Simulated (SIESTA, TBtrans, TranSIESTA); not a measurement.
# 11 atomic layers of GaAs(001), As-terminated, between Au(100) leads (relaxed at zero bias, lead layers held): electron transport, part 2 of 2

A study of how the conductance of 11 atomic layers of GaAs(001), As-terminated, between Au(100) leads (relaxed at zero bias, lead layers held) changes with the level of theory. The current runs along the third cell vector; the first and last atoms are layers of the leads.

SIESTA 5.4.2, TranSIESTA 5.4.2 and TBtrans 5.4.2; PBE, numerical atomic orbitals (DZP), PseudoDojo norm-conserving files converted to PSML; other levels are named step by step (the session's first sound run).

So far, conductance (G₀): step 5 (T(E) at 0 V) 0.0807; step 7 (case periodic cell) 0.0797. Also open channels of the lead: step 5 1.92.

### 8. The junction at zero bias, case basis SZP, periodic cell

This step: PBE, numerical atomic orbitals (SZP), PseudoDojo norm-conserving files converted to PSML; periodic run of the junction (SIESTA 5.4.2).

Changed here: basis SZP, periodic cell. A smaller basis is cheaper as a rule and a larger one more complete; the conductance shows what that is worth. The electrode was run again at this level first.

Input file DEV.fdf:

```
SystemLabel DEV
NumberOfAtoms 37
NumberOfSpecies 3
%block ChemicalSpeciesLabel
  1 79 Au
  2 33 As
  3 31 Ga
%endblock ChemicalSpeciesLabel
LatticeConstant 1.0 Ang
%block LatticeVectors
  4.170000 0.000000 0.000000
  0.000000 4.170000 0.000000
  0.000000 0.000000 42.269682
%endblock LatticeVectors
AtomicCoordinatesFormat Ang
%block AtomicCoordinatesAndAtomicSpecies
  0.000000 0.000000 1.042500 1
  2.085000 2.085000 1.042500 1
  2.085000 0.000000 3.127500 1
  0.000000 2.085000 3.127500 1
  0.000000 0.000000 5.212500 1
  2.085000 2.085000 5.212500 1
  2.085000 0.000000 7.297500 1
  0.000000 2.085000 7.297500 1
  -0.000000 0.000000 9.322296 1
  2.085000 2.085000 9.304082 1
  2.085000 -0.000000 11.221035 1
  -0.000000 2.085000 11.519922 1
  -0.000000 -0.000000 13.113663 2
  2.085000 -0.000000 14.542630 3
  2.085000 2.085000 15.921531 2
  0.000000 2.085000 17.316483 3
  -0.000000 0.000000 18.701368 2
  2.085000 0.000000 20.092372 3
  2.085000 2.085000 21.483587 2
  0.000000 2.085000 22.868676 3
  -0.000000 -0.000000 24.263116 2
  2.085000 -0.000000 25.640522 3
  2.085000 2.085000 27.071233 2
  2.085000 0.000000 28.964479 1
  0.000000 2.085000 28.667036 1
  -0.000000 -0.000000 30.891101 1
  2.085000 2.085000 30.873408 1
  2.085000 -0.000000 32.922277 1
  0.000000 2.085000 32.927104 1
  0.000000 0.000000 34.972182 1
  2.085000 2.085000 34.972182 1
  2.085000 0.000000 37.057182 1
  0.000000 2.085000 37.057182 1
  0.000000 0.000000 39.142182 1
  2.085000 2.085000 39.142182 1
  2.085000 0.000000 41.227182 1
  0.000000 2.085000 41.227182 1
%endblock AtomicCoordinatesAndAtomicSpecies
XC.Functional GGA
XC.Authors PBE
PAO.BasisSize SZP
PAO.EnergyShift 0.01 Ry
PAO.SplitNorm 0.15
Mesh.Cutoff 300 Ry
ElectronicTemperature 300 K
Spin non-polarized
MaxSCFIterations 200
SCF.MustConverge true
SCF.DM.Tolerance 0.0001
SCF.H.Tolerance 0.001 eV
SCF.Mixer.Method Pulay
SCF.Mixer.Weight 0.05
SCF.Mixer.History 10
WriteMullikenPop 1
%block kgrid.MonkhorstPack
  6 0 0 0.0
  0 6 0 0.0
  0 0 2 0.0
%endblock kgrid.MonkhorstPack
%block TS.Elecs
  Left
  Right
%endblock TS.Elecs
%block TS.Elec.Left
  HS ELEC.TSHS
  DM-init bulk
  chemical-potential Left
  semi-inf-direction -A3
  electrode-position 1
  bulk true
  Eta 0.0001 eV
  Out-of-core true
  tbt.Out-of-core false
%endblock TS.Elec.Left
%block TS.Elec.Right
  HS ELEC.TSHS
  DM-init bulk
  chemical-potential Right
  semi-inf-direction +A3
  electrode-position end -1
  bulk true
  Eta 0.0001 eV
  Out-of-core true
  tbt.Out-of-core false
%endblock TS.Elec.Right
%block TS.ChemPots
  Left
  Right
%endblock TS.ChemPots
%block TS.ChemPot.Left
  mu V/2
  contour.eq
    begin
      C-Left
      T-Left
    end
%endblock TS.ChemPot.Left
%block TS.Contour.C-Left
  part circle
  from -130.0 eV + V/2 to -10 kT + V/2
  points 40
  method g-legendre
%endblock TS.Contour.C-Left
%block TS.Contour.T-Left
  part tail
  from prev to inf
  points 10
  method g-fermi
%endblock TS.Contour.T-Left
%block TS.ChemPot.Right
  mu -V/2
  contour.eq
    begin
      C-Right
      T-Right
    end
%endblock TS.ChemPot.Right
%block TS.Contour.C-Right
  part circle
  from -130.0 eV - V/2 to -10 kT - V/2
  points 40
  method g-legendre
%endblock TS.Contour.C-Right
%block TS.Contour.T-Right
  part tail
  from prev to inf
  points 10
  method g-fermi
%endblock TS.Contour.T-Right
TS.Elecs.Neglect.Principal true
TS.Contours.Eq.Pole 2.5 eV
%block TS.Contours.nEq
  neq
%endblock TS.Contours.nEq
%block TS.Contour.nEq.neq
  part line
  from -|V|/2 - 5 kT to |V|/2 + 5 kT
  delta 0.02 eV
  method mid-rule
%endblock TS.Contour.nEq.neq
Diag.ParallelOverK true
SaveElectrostaticPotential true
DM.UseSaveDM true
SolutionMethod diagon
TS.HS.Save true
```

Started as:

```bash
OMP_NUM_THREADS=1 mpirun -n 8 siesta DEV.fdf > szp.scf0.out
```

It took 1.7 min on 8 MPI ranks of Arm Neoverse V2, shared host; peak memory 2.1 GiB.

Counted from each run's Fermi level, the end layer's on-site energies lie 0.024 eV from those of the bulk electrode, a small step on average. The largest force on an atom between the electrode layers is 0.57 eV/Å.

### 9. T(E) at 0 V, case basis SZP, periodic cell

This step: PBE, numerical atomic orbitals (SZP), PseudoDojo norm-conserving files converted to PSML; Hamiltonian of the periodic cell between leads' self-energies (TBtrans 5.4.2).

Input file TBT.fdf:

```
TS.Voltage 0 eV
TBT.HS DEV.TSHS
%block TBT.k
  12 0 0 0.0
  0 12 0 0.0
  0 0 1 0.0
%endblock TBT.k
%block TBT.Contour.line
  from -0.62 eV to 0.62 eV
  delta 0.04 eV
  method mid-rule
%endblock TBT.Contour.line
TBT.T.Bulk true
TBT.DOS.Gf true
TBT.T.Eig 0
TBT.Elecs.Eta 0.0001 eV
%include DEV.fdf
```

Started as:

```bash
OMP_NUM_THREADS=1 mpirun -n 8 tbtrans TBT.fdf > szp.tbt0.out
```

It took 37 s on 8 MPI ranks; peak memory 0.37 GiB.

One spin. Transmission against energy, zero at the Fermi level:

| energy (eV) | transmission |
| --- | --- |
| -0.600 | 0.0381 |
| -0.560 | 0.0404 |
| -0.480 | 0.0406 |
| -0.440 | 0.0430 |
| -0.360 | 0.0515 |
| -0.320 | 0.0525 |
| -0.240 | 0.0720 |
| -0.200 | 0.0648 |
| -0.160 | 0.0626 |
| -0.080 | 0.0750 |
| -0.040 | 0.0733 |
| 0.000 | 0.0591 |
| 0.040 | 0.0854 |
| 0.080 | 0.0635 |
| 0.160 | 0.0670 |
| 0.200 | 0.0760 |
| 0.240 | 0.0850 |
| 0.320 | 0.0921 |
| 0.360 | 0.105 |
| 0.440 | 0.119 |
| 0.480 | 0.110 |
| 0.560 | 0.109 |
| 0.600 | 0.110 |

The conductance is 0.0696 G0, 14 % under that of the case PBE, DZP. That is a thermal mean; T at the Fermi level itself gives 0.0591 G0, and T(E) is not smooth near it. Per area that is a resistance of 0.0322 Ω µm².

### 10. The junction at zero bias, case functional LDA, periodic cell

This step: LDA, numerical atomic orbitals (DZP), PseudoDojo norm-conserving files converted to PSML; periodic run of the junction (SIESTA 5.4.2).

Changed here: functional LDA, periodic cell. The functional moves the levels of the channel against the Fermi level. The electrode was run again at this level first.

DEV.fdf, as its differences from that of step 8:

```diff
@@ -54,5 +54,5 @@
 %endblock AtomicCoordinatesAndAtomicSpecies
-XC.Functional GGA
-XC.Authors PBE
-PAO.BasisSize SZP
+XC.Functional LDA
+XC.Authors PW92
+PAO.BasisSize DZP
 PAO.EnergyShift 0.01 Ry
```

Started as:

```bash
OMP_NUM_THREADS=1 mpirun -n 8 siesta DEV.fdf > lda.scf0.out
```

The job ended after 4.1 min (8 MPI ranks; peak memory 2.5 GiB).

Counted from each run's Fermi level, the end layer's on-site energies lie 0.021 eV from those of the bulk electrode, a small step on average. The largest force on an atom between the electrode layers is 0.39 eV/Å.

### 11. Transmission at zero bias, case functional LDA, periodic cell

This step: LDA, numerical atomic orbitals (DZP), PseudoDojo norm-conserving files converted to PSML; Hamiltonian of the periodic cell between leads' self-energies (TBtrans 5.4.2).

TBT.fdf is that of step 9.

Started as:

```bash
OMP_NUM_THREADS=1 mpirun -n 8 tbtrans TBT.fdf > lda.tbt0.out
```

Elapsed: 1.8 min, on 8 MPI ranks; peak memory 0.44 GiB.

One spin. Transmission against energy, zero at the Fermi level:

energy (eV), transmission and a bar from the least value:
```
   -0.600      0.046 
   -0.560      0.046 
   -0.520      0.049 #
   -0.480      0.051 #
   -0.440      0.052 #
   -0.400      0.055 ##
   -0.360      0.062 ####
   -0.320      0.069 #####
   -0.280      0.073 ######
   -0.240      0.077 #######
   -0.200      0.086 #########
   -0.160      0.085 #########
   -0.120      0.087 #########
   -0.080      0.091 ##########
   -0.040      0.104 #############
    0.000      0.110 ###############
    0.040      0.097 ############
    0.080      0.129 ###################
    0.120      0.112 ###############
    0.160      0.116 ################
    0.200      0.121 #################
    0.240      0.177 ##############################
    0.280      0.133 ####################
    0.320      0.129 ###################
    0.360      0.170 ############################
    0.400      0.128 ###################
    0.440      0.130 ###################
    0.480      0.129 ###################
    0.520      0.130 ###################
    0.560      0.134 ####################
    0.600      0.139 #####################
```

The conductance is 0.105 G0, 30 % over that of the case PBE, DZP. Per area that is a resistance of 0.0214 Ω µm², or 20.2 fΩ m² once the contact resistance of the lead's 1.908 channels (thermal mean) is taken off.

### 12. Self-consistent junction, 0 V

This step: PBE, numerical atomic orbitals (DZP), PseudoDojo norm-conserving files converted to PSML; periodic run of the junction (SIESTA 5.4.2).

 The transverse mesh named in this case acts in the transmission step alone.

DEV.fdf, as its differences from that of step 10:

```diff
@@ -54,4 +54,4 @@
 %endblock AtomicCoordinatesAndAtomicSpecies
-XC.Functional LDA
-XC.Authors PW92
+XC.Functional GGA
+XC.Authors PBE
 PAO.BasisSize DZP
```

Started as:

```bash
OMP_NUM_THREADS=1 mpirun -n 8 siesta DEV.fdf > dense.scf0.out
```

The job ended after 4.3 min (8 MPI ranks; peak memory 2.5 GiB).

Counted from each run's Fermi level, the end layer's on-site energies lie 0.021 eV from those of the bulk electrode, a small step on average.

### 13. T(E) at 0 V (run 2)

This step: PBE, numerical atomic orbitals (DZP), PseudoDojo norm-conserving files converted to PSML; Hamiltonian of the periodic cell between leads' self-energies (TBtrans 5.4.2).

TBT.fdf, as its differences from that of step 11:

```diff
@@ -3,4 +3,4 @@
 %block TBT.k
-  12 0 0 0.0
-  0 12 0 0.0
+  24 0 0 0.0
+  0 24 0 0.0
   0 0 1 0.0
```

Started as:

```bash
OMP_NUM_THREADS=1 mpirun -n 8 tbtrans TBT.fdf > dense.tbt0.out
```

The job ended after 6.9 min (8 MPI ranks; peak memory 0.45 GiB).

One spin. Table of transmission by energy, zero at the Fermi level:

energy (eV), transmission and a bar from the least value:
```
   -0.600      0.055 
   -0.560      0.057 #
   -0.480      0.060 ##
   -0.440      0.060 ##
   -0.360      0.058 #
   -0.320      0.059 #
   -0.240      0.073 ######
   -0.200      0.067 ####
   -0.160      0.066 ####
   -0.080      0.057 #
   -0.040      0.062 ##
    0.000      0.059 #
    0.040      0.068 ####
    0.080      0.075 #######
    0.160      0.086 ###########
    0.200      0.090 ############
    0.240      0.099 ###############
    0.320      0.114 #####################
    0.360      0.120 #######################
    0.440      0.141 ##############################
    0.480      0.141 ##############################
    0.560      0.134 ###########################
    0.600      0.136 ############################
```

The conductance is 0.0631 G0, 22 % under that of the case PBE, DZP. Per area that is a resistance of 0.0356 Ω µm².

### 14. Levels compared

This step: transmission of one junction over levels of basis, functional and code, with cost (SIESTA post-processed).

The levels are set side by side. They share one geometry, unless a row names other leads, so they differ by the settings that each row names.

Times from shared hosts. Ladder, by row:

| level | program | T at E_F, sum over listed spins | conductance (G0) | r.m.s. of T(E) from the first row | core-minutes, all zero-bias steps |
| --- | --- | --- | --- | --- | --- |
| PBE, DZP | TBtrans | 0.07331 | 0.0807 | 0 | 58.33 |
| periodic cell | TBtrans | 0.07507 | 0.0797 | 0.00706 | 49.44 |
| basis SZP, periodic cell | TBtrans | 0.05911 | 0.0696 | 0.01462 | 19.45 |
| functional LDA, periodic cell | TBtrans | 0.1096 | 0.105 | 0.02319 | 47.87 |
| periodic cell, transverse k mesh 24×24 | TBtrans | 0.05889 | 0.06312 | 0.01328 | 91.28 |

1e-10 stands for smaller values and for energies where a level's lead has no channel. The transmission by energy, zero at the Fermi level:

| energy (eV) | PBE, DZP | periodic cell | basis SZP, periodic cell | functional LDA, periodic cell | periodic cell, transverse k mesh … |
| --- | --- | --- | --- | --- | --- |
| -0.600 | 0.0374 | 0.0377 | 0.0381 | 0.0459 | 0.0554 |
| -0.560 | 0.0401 | 0.0400 | 0.0404 | 0.0459 | 0.0569 |
| -0.520 | 0.0424 | 0.0420 | 0.0410 | 0.0487 | 0.0588 |
| -0.440 | 0.0433 | 0.0435 | 0.0430 | 0.0523 | 0.0603 |
| -0.400 | 0.0469 | 0.0475 | 0.0489 | 0.0552 | 0.0589 |
| -0.360 | 0.0532 | 0.0536 | 0.0515 | 0.0624 | 0.0578 |
| -0.320 | 0.0566 | 0.0576 | 0.0525 | 0.0692 | 0.0589 |
| -0.280 | 0.0595 | 0.0615 | 0.0567 | 0.0731 | 0.0639 |
| -0.200 | 0.0691 | 0.0732 | 0.0648 | 0.0860 | 0.0674 |
| -0.160 | 0.0674 | 0.0711 | 0.0626 | 0.0850 | 0.0655 |
| -0.120 | 0.0677 | 0.0712 | 0.0638 | 0.0868 | 0.0629 |
| -0.080 | 0.0744 | 0.0774 | 0.0750 | 0.0913 | 0.0572 |
| -0.040 | 0.0908 | 0.0915 | 0.0733 | 0.104 | 0.0619 |
| 0.000 | 0.0733 | 0.0751 | 0.0591 | 0.110 | 0.0589 |
| 0.040 | 0.0858 | 0.0765 | 0.0854 | 0.0975 | 0.0678 |
| 0.080 | 0.0811 | 0.0812 | 0.0635 | 0.129 | 0.0748 |
| 0.120 | 0.0827 | 0.0806 | 0.0641 | 0.112 | 0.0762 |
| 0.160 | 0.0883 | 0.0852 | 0.0670 | 0.116 | 0.0860 |
| 0.200 | 0.103 | 0.0934 | 0.0760 | 0.121 | 0.0900 |
| 0.280 | 0.112 | 0.110 | 0.0868 | 0.133 | 0.107 |
| 0.320 | 0.115 | 0.111 | 0.0921 | 0.129 | 0.114 |
| 0.360 | 0.117 | 0.119 | 0.105 | 0.170 | 0.120 |
| 0.400 | 0.144 | 0.115 | 0.102 | 0.128 | 0.130 |
| 0.440 | 0.124 | 0.143 | 0.119 | 0.130 | 0.141 |
| 0.520 | 0.118 | 0.115 | 0.108 | 0.130 | 0.133 |
| 0.560 | 0.119 | 0.116 | 0.109 | 0.134 | 0.134 |
| 0.600 | 0.122 | 0.119 | 0.110 | 0.139 | 0.136 |

### 15. Summary of results

```json
{"conductance, PBE, DZP": "0.0807 G₀", "conductance, periodic cell": "0.0797 G₀", "conductance, basis SZP, periodic cell": "0.0696 G₀", "conductance, functional LDA, periodic cell": "0.105 G₀", "conductance, periodic cell, transverse k mesh 24×24": "0.0631 G₀", "largest force component left on a free atom in the relaxation shown, at its settings": "0.0693 eV/Å"}
```

**Reading.** The conductance is 0.0807 G0 by PBE, DZP and spans 0.0631 (periodic cell, transverse k mesh 24×24) to 0.105 G0 (functional LDA, periodic cell) over the 5 levels of the ladder counted here; side tests aren't counted. So the choice matters moderately. In the case PBE, DZP the junction passes 4.2 % of what the lead's channels allow. Among rungs that give a conductance the cost spans 19 to 91 core-minutes on shared hosts, where costs within about 30 % count as alike and the number of cycles enters too; among the ladder's rungs the cheapest within 10 % of the conductance by PBE, DZP is periodic cell or PBE, DZP, a match at the Fermi level that need not hold over the whole curve. In the case basis SZP, periodic cell T(E) doesn't run one way near the Fermi level; it lies from 0.059 to 0.085 within 0.08 eV. T(E) is not on one transverse mesh throughout (12×12 and 24×24), so differences between cases hold the meshes' errors too. TranSIESTA warns that the electrodes have fewer than the 20 k-points along the current that it recommends. The first level has open boundaries; rungs on a periodic cell are best compared with each other, since against an open run the change of boundary enters too. The barrier is strained to the lead's lattice, with one termination and registry; semilocal functionals give it too small a gap. Spin-orbit coupling is left out. Of the session's 17 records, 4 are not shown: repeated electrode runs and relaxations, cycles of the same form as earlier ones, some side tests of settings, or summaries that rest on unsound runs.

[Logs are printed without paths, hosts, clocks, repeated set-up lines and the standing remarks that a program may print on its own settings, such as how far it seeks lower states.]

[Hosts, paths, dates, database ids (printed as entryN), source tags and the programs' standing remarks are cut or masked in the printed files.]
